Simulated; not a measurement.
# H-type WSSe bilayer (3R stacking) in a perpendicular field, part 3 of 3

Aim: how the H-type WSSe bilayer (3R stacking) screens a field along its normal, and what the field does to its bands. A positive field points along +c.

Plane-wave DFT, PBE-D3(BJ), built-in PAW.

So far, gap along the path (eV): step 3 (single point, field 0, start network) 1.06; step 6 (field 0.1 V/Å) 1.00; step 7 (field -0.1 V/Å) 1.12; step 8 (field 0.2 V/Å) 0.939; step 9 (field -0.2 V/Å) 1.17.

## 10. Single point, field 0.3 V/Å

Input file input.yaml:

```yaml
crystal:
  lattice:
    - [3.2202362259, 0.0, 0.0]
    - [-1.6101181129, 2.7888063778, 0.0]
    - [0.0, 0.0, 27.4644457362]
  atoms:
    - { symbol: Se, position: [0.3333333333, 0.6666666667, 0.3276964002] }
    - { symbol: W, position: [0.0, 0.0, 0.3902609338] }
    - { symbol: S, position: [0.3333333333, 0.6666666667, 0.4463001129] }
    - { symbol: Se, position: [0.6666666667, 0.3333333333, 0.5536599135] }
    - { symbol: W, position: [0.3333333333, 0.6666666667, 0.6161501713] }
    - { symbol: S, position: [0.6666666667, 0.3333333333, 0.6723035998] }
kpoints:
  mp_grid: { grid: [18, 18, 1] }
  band_path:
    path: [[0, 0, 0], [0.5, 0, 0], [0.33333333, 0.33333333, 0], [0, 0, 0]]
    npoints: 16
hamiltonian:
  xc: pbe
  dispersion: d3bj
scf:
  occupations: { method: fermi_dirac, width: 0.02585 }
  convergence: { dr2_threshold: 1.0e-10 }
efield:
  axis: 3
  dipole_correction: true
  ramp_position: 0.9519
  ramp_width: 0.0908
  amplitude: 0.3
output:
  write_potential: true
  write_density: true
  volumetric_format: npy
```

Launch:

```console
dft run input.yaml --threads 4 --pin off --max-ram 8192MiB --backend cpu --events-out ev --progress --plain --runs-dir out
```

Numbers of over 12 decimals in the logs are rounded to 6 here.

Output:

```text
[...]
Crystal: 6 atoms, lattice volume = 246.648 Å³
Basis set: ecut = 420 eV, 4915 PW (Γ)
Bands: 44, of which v1, the nominal top of the filled ones, is band 36 counted from 1 (35 counted from 0)
Symmetry: 6 space group operations
[...]
k-points: 37 of 324 (time reversal used)
[...]
k-point 0: bands = [... 32 lower, 1.7762, 1.7762, 2.3476, 3.1018, 5.1436, 5.1436, 5.3923, 5.3923, ... 4 higher]
  k-point 1: bands = [... 32 lower, 1.7024, 1.7159, 2.3634, 3.0457, 5.0918, 5.1892, 5.1963, 5.3707, ... 4 higher]
  k-point 2: bands = [... 32 lower, 1.5204, 1.5981, 2.3056, 2.8835, 4.7398, 5.0657, 5.1246, 5.5216, ... 4 higher]
  k-point 36: bands = [... 32 lower, 0.0199, 0.5912, 2.1924, 2.9924, 3.9982, 4.8179, 5.2107, 5.9608, ... 4 higher]
[key lines of the parts left out:]
SCF converged after 16 iterations
Free energy (F): -33518.279716 eV
Fermi energy:    3.515129 eV
Dipole field:    D = 0.070059 V/Å  (p = 0.095495 e·Å, saw-weighted, corrected)
```

It took 24 s on 4 threads of Arm Neoverse V1, shared host; peak memory 0.81 GiB; 92 s of CPU time.

The dipole is 0.0955 e·Å, 0.160 e·Å from its value without field, and the gap 0.869 eV.

## 11. Atoms held, field -0.3 V/Å

Edit input.yaml of step 10 so:

```diff
@@ -28,3 +28,3 @@
   ramp_width: 0.0908
-  amplitude: 0.3
+  amplitude: -0.3
 output:
```

Output:

```text
[...]
Crystal: 6 atoms, lattice volume = 246.648 Å³
Basis set: ecut = 420 eV, 4915 PW (Γ)
Bands: 44, of which v1, the nominal top of the filled ones, is band 36 counted from 1 (35 counted from 0)
Symmetry: 6 space group operations
[...]
k-points: 37 of 324 (time reversal used)
[...]
k-point 0: bands = [... 32 lower, 1.5354, 1.5354, 2.3204, 2.9818, 5.3608, 5.3608, 5.6657, 5.6657, ... 4 higher]
  k-point 1: bands = [... 32 lower, 1.4628, 1.5209, 2.3282, 2.9165, 5.3223, 5.4066, 5.4656, 5.6446, ... 4 higher]
  k-point 2: bands = [... 32 lower, 1.2851, 1.4811, 2.2976, 2.7125, 5.0306, 5.2473, 5.3528, 5.4721, ... 4 higher]
  k-point 36: bands = [... 32 lower, 0.1249, 0.3347, 2.4418, 2.7509, 4.2439, 4.5719, 5.4301, 5.7495, ... 4 higher]
[key lines of the parts left out:]
SCF converged after 15 iterations
Free energy (F): -33518.318542 eV
Fermi energy:    3.562796 eV
Dipole field:    D = -0.164846 V/Å  (p = -0.224696 e·Å, saw-weighted, corrected)
```

Run time: 22 s. Hardware: 4 threads; peak memory 0.81 GiB; 87 s of CPU time.

The dipole is -0.225 e·Å, -0.160 e·Å from its value without field, and the gap 1.209 eV.

## 12. Atoms held, field 0.4 V/Å

Edit input.yaml of step 11 so:

```diff
@@ -26,5 +26,5 @@
   dipole_correction: true
-  ramp_position: 0.9519
-  ramp_width: 0.0908
-  amplitude: -0.3
+  ramp_position: 0.9181
+  ramp_width: 0.1584
+  amplitude: 0.4
 output:
```

Output:

```text
[...]
Crystal: 6 atoms, lattice volume = 246.648 Å³
Basis set: ecut = 420 eV, 4915 PW (Γ)
Bands: 44, of which v1, the nominal top of the filled ones, is band 36 counted from 1 (35 counted from 0)
Symmetry: 6 space group operations
[...]
k-points: 37 of 324 (time reversal used)
[...]
k-point 0: bands = [... 32 lower, 1.8127, 1.8127, 2.3425, 3.1299, 5.1052, 5.1052, 5.3455, 5.3455, ... 4 higher]
  k-point 1: bands = [... 32 lower, 1.7386, 1.7436, 2.3611, 3.0756, 5.0479, 5.1391, 5.1589, 5.3231, ... 4 higher]
  k-point 2: bands = [... 32 lower, 1.5559, 1.6120, 2.3015, 2.9193, 4.6849, 5.0306, 5.0836, 5.4789, ... 4 higher]
  k-point 36: bands = [... 32 lower, 0.0187, 0.6311, 2.1495, 3.0290, 3.9558, 4.8552, 5.1707, 5.9168, ... 4 higher]
[key lines of the parts left out:]
SCF converged after 16 iterations
Free energy (F): -33518.291942 eV
Fermi energy:    3.507660 eV
Dipole field:    D = 0.109348 V/Å  (p = 0.149047 e·Å, saw-weighted, corrected)
```

Elapsed: 24 s, on 4 threads; peak memory 0.81 GiB; 96 s of CPU time.

The dipole is 0.149 e·Å, 0.214 e·Å from its value without field, and the gap 0.797 eV.

## 13. Atoms held, field -0.4 V/Å

Edit input.yaml of step 12 so:

```diff
@@ -28,3 +28,3 @@
   ramp_width: 0.1584
-  amplitude: 0.4
+  amplitude: -0.4
 output:
```

Output:

```text
[...]
Crystal: 6 atoms, lattice volume = 246.648 Å³
Basis set: ecut = 420 eV, 4915 PW (Γ)
Bands: 44, of which v1, the nominal top of the filled ones, is band 36 counted from 1 (35 counted from 0)
Symmetry: 6 space group operations
[...]
k-points: 37 of 324 (time reversal used)
[...]
k-point 0: bands = [... 32 lower, 1.4922, 1.4922, 2.3032, 2.9732, 5.3938, 5.3938, 5.6703, 5.6703, ... 4 higher]
  k-point 1: bands = [... 32 lower, 1.4198, 1.4855, 2.3097, 2.9073, 5.3567, 5.4379, 5.5087, 5.5946, ... 4 higher]
  k-point 2: bands = [... 32 lower, 1.2429, 1.4623, 2.2822, 2.6992, 5.0713, 5.2637, 5.3853, 5.4405, ... 4 higher]
  k-point 36: bands = [... 32 lower, 0.1532, 0.2896, 2.4815, 2.7075, 4.2829, 4.5277, 5.4620, 5.7060, ... 4 higher]
[key lines of the parts left out:]
SCF converged after 15 iterations
Free energy (F): -33518.343677 eV
Fermi energy:    3.569566 eV
Dipole field:    D = -0.203957 V/Å  (p = -0.278006 e·Å, saw-weighted, corrected)
```

The job ended after 22 s (4 threads; peak memory 0.8 GiB; 87 s of CPU time).

The dipole is -0.278 e·Å, -0.213 e·Å from its value without field, and the gap 1.240 eV.

## 14. Response, atoms held

This step: plane-wave DFT, PBE-D3(BJ), built-in PAW; response to a field along the normal, atoms held.

The dipoles give the slope, and the difference of two potentials shows where the field is screened.

This step gave:

```yaml
equivalent_conductor_thickness_p_eps_0ae: 10.75 Å
distance_between_the_outer_atoms: 9.464 Å
```

The dipole of the cell by applied field:

```
applied field (V/Å)  dipole of the cell (e·Å)
             -0.400                    -0.278
             -0.300                    -0.225
             -0.200                    -0.171
             -0.100                    -0.118
             -0.050                   -0.0914
              0.000                   -0.0648
              0.050                   -0.0381
              0.100                   -0.0114
              0.200                    0.0420
              0.300                    0.0955
              0.400                     0.149
```

Local field over the applied field, running mean. From the potentials at -0.05 and 0.05 V/Å; running mean over 2.8 Å. Local field over applied field against z:

```
z (Å)  local field over applied field
  4.5                           0.998
  5.0                           0.994
  5.5                           0.982
  6.0                           0.953
  6.5                           0.884
  7.0                           0.764
  7.5                           0.612
  8.0                           0.448
  8.5                           0.288
  9.0                           0.159
  9.5                          0.0819
 10.0                          0.0479
 10.5                          0.0358
 11.0                          0.0445
 11.5                          0.0697
 12.0                           0.112
 12.5                           0.173
 13.0                           0.223
 13.5                           0.244
 14.0                           0.238
 14.5                           0.204
 15.0                           0.144
 15.5                          0.0869
 16.0                          0.0536
 16.5                          0.0388
 17.0                          0.0404
 17.5                          0.0634
 18.0                           0.111
 18.5                           0.207
 19.0                           0.347
 19.5                           0.509
 20.0                           0.669
 20.5                           0.813
 21.0                           0.916
 21.5                           0.967
 22.0                           0.988
 22.5                           0.996
 23.0                           0.999
```

Electrons, planar mean, per unit field. Induced electron density against z:

z (Å), induced electron density (e/Å³ per V/Å) and a bar from the least value:
```
      4.5    0.00001 ###############
      5.0    0.00002 ###############
      5.5    0.00007 ###############
      6.0    0.00019 ################
      6.5    0.00051 #################
      7.0    0.00127 ####################
      7.5    0.00269 ##########################
      8.0    0.00356 ##############################
      8.5    0.00155 ######################
      9.0    0.00084 ###################
      9.5    0.00045 #################
     10.0   -0.00081 ############
     10.5    0.00000 ###############
     11.0    0.00034 ################
     11.5    0.00012 ###############
     12.0   -0.00074 ############
     12.5   -0.00087 ###########
     13.0   -0.00198 #######
     13.5   -0.00074 ############
     14.0    0.00148 #####################
     14.5    0.00169 ######################
     15.0    0.00081 ##################
     15.5    0.00056 #################
     16.0   -0.00035 ##############
     16.5   -0.00042 #############
     17.0    0.00019 ################
     17.5    0.00037 #################
     18.0   -0.00049 #############
     18.5   -0.00091 ###########
     19.0   -0.00228 #####
     19.5   -0.00356 
     20.0   -0.00217 ######
     20.5   -0.00092 ###########
     21.0   -0.00035 ##############
     21.5   -0.00012 ##############
     22.0   -0.00004 ###############
     22.5   -0.00001 ###############
     23.0    0.00000 ###############
```

The smaller of the gaps on the path and on the k-mesh, counted as 0 under 0.03 eV. Gap against applied field:

```
applied field (V/Å)  gap (eV)
             -0.400      1.24
             -0.300      1.21
             -0.200      1.17
             -0.100      1.12
             -0.050      1.09
              0.000      1.06
              0.050      1.04
              0.100      1.00
              0.200     0.939
              0.300     0.869
              0.400     0.797
```

By hand: between -0.05 and 0.05 V/Å the dipole changes by 0.05335 e·Å, a slope of 0.5335 e·Å²/V. A perfect conductor of thickness t has p = ε₀AEt, so t = 180.95 × 0.5335 / 8.981 = 10.75 Å (e/ε₀ = 180.95 V·Å, A in Å²).

The induced dipole is that of a conductor 10.75 Å thick.

## 15. Summary of results

```
gap without field                          : 1.06 eV
ionisation energy, upper face              : 5.62 eV
electron affinity, upper face              : 4.56 eV
step between the vacuum levels             : 1.30 eV
equivalent conductor thickness, atoms held : 10.7 Å
```

What this shows: The induced dipole equals that of a perfect conductor 10.75 Å thick, while the outer atoms lie 9.46 Å apart; an out-of-plane ε follows only once a thickness t is chosen, by 1 − 1/ε = 10.75 Å / t. The two faces differ: the vacuum level above lies 1.30 eV higher than the one below. The gap goes from 1.06 eV to 1.24 eV at -0.4 V/Å. With the field reversed the gap is 0.80 eV at 0.4 V/Å. Semilocal functionals give gaps that are too small, and excitons are not included. Spin-orbit coupling is left out, which matters for the bands of elements this heavy.

[Logs are printed without paths, hosts, clocks, repeated set-up lines and the standing remarks that a program may print on its own settings, such as how far it seeks lower states.]

[Hosts, paths, dates, database ids (printed as entryN), source tags and the programs' standing remarks are cut or masked in the printed files.]

[Maps of the electrostatic potential energy from the program leave out the sawtooth potential of an applied field or a dipole correction, so their vacuum need not be flat; planar profiles and work functions include it.]
